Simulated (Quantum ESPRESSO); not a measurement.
## MnSb: energy over the lowest, antiferro +- against volume, fitted and tested on a withheld row

System: MnSb, 2 Mn and 2 Sb in the cell, space group P6_3/mmc. From the study “MnSb: orders under volume”.

Method: PBE; plane waves with GBRV 1.5 PBE potentials (Quantum ESPRESSO 7.5). Settings shared by all rows: cutoff 544.23 eV, 8×8×8 k-mesh, fermi-dirac occupations, smearing width 0.05 eV.

Results; the value marked ? is withheld:

```csv
volume (factor),"energy over the lowest, antiferro +- (meV an atom)"
0.88,77.40
0.91,60.80
0.94,53.73
0.97,54.66
1,62.61
1.03,?
1.06,95.44
1.09,118.66
1.12,145.46
```

Choose a law, fit it, and give the withheld energy over the lowest, antiferro +- (volume = 1.03 factor).

**Law.** Energy against volume follows the Birch–Murnaghan form, which is a polynomial in the Eulerian strain: third order, a cubic in t = (V/1)^(−2/3) − 1. In symbols, E = c0 + c1 t + c2 t² + c3 t³, with energy over the lowest, antiferro +- in meV an atom.

**Fit.** Least squares on 8 rows gives c0 = 62.6534, c1 = -552.992, c2 = 8061.56 and c3 = 230.688.

| volume (factor) | t | computed | fit | computed − fit |
| --- | --- | --- | --- | --- |
| 0.88 | 0.088959 | 77.40 | 77.419 | -0.019 |
| 0.91 | 0.064892 | 60.80 | 60.779 | 0.021 |
| 0.94 | 0.042113 | 53.73 | 53.680 | 0.050 |
| 0.97 | 0.020514 | 54.66 | 54.704 | -0.044 |
| 1 | 0 | 62.61 | 62.653 | -0.043 |
| 1.06 | -0.038101 | 95.44 | 95.413 | 0.027 |
| 1.09 | -0.055833 | 118.66 | 118.618 | 0.042 |
| 1.12 | -0.072769 | 145.46 | 145.494 | -0.034 |

The slope vanishes at t = 0.03425, so the minimum lies at V = 1 × (1 + t)^(−3/2) = 0.9507. That is the minimum of this magnetic state alone.

Shape and fractional positions are held, so this modulus can lie above that of a cell free to relax.

**Prediction.** At volume = 1.03 factor, t = -0.019513, so the law predicts 76.512 meV an atom. The computed value is 76.50 meV an atom, 0.012 below the prediction. The row lies between fitted rows, so this is an interpolation. The miss is smaller than the rms residual of the fit, 0.037.

Wall times in the study that this comes from, which may hold more runs than are used here (Quantum ESPRESSO's pw.x, SCF, MnSb, 4 atoms, k-mesh 8×8×8, cutoff 544.2 eV), all on 4 MPI ranks of Intel Xeon at 2.70GHz, shared host:

| level | runs | wall time |
| --- | --- | --- |
| PBE, spin-polarised | 18 | 54 s to 1.7 min each |
| PBE | 9 | 25 to 63 s each |

[Logs and program files are shortened in this print: banners, set-up blocks, solver, clock and traceback lines can be left out without a mark of their own.]

[Logs are printed without paths, hosts, clocks, repeated set-up lines and the standing remarks that a program may print on its own settings, such as how far it seeks lower states.]

[Hosts, paths, dates, database ids (printed as entryN), source tags and the programs' standing remarks are cut or masked in the printed files.]

[Where a cell is said to come from a database of computed structures, the database is the Materials Project.]
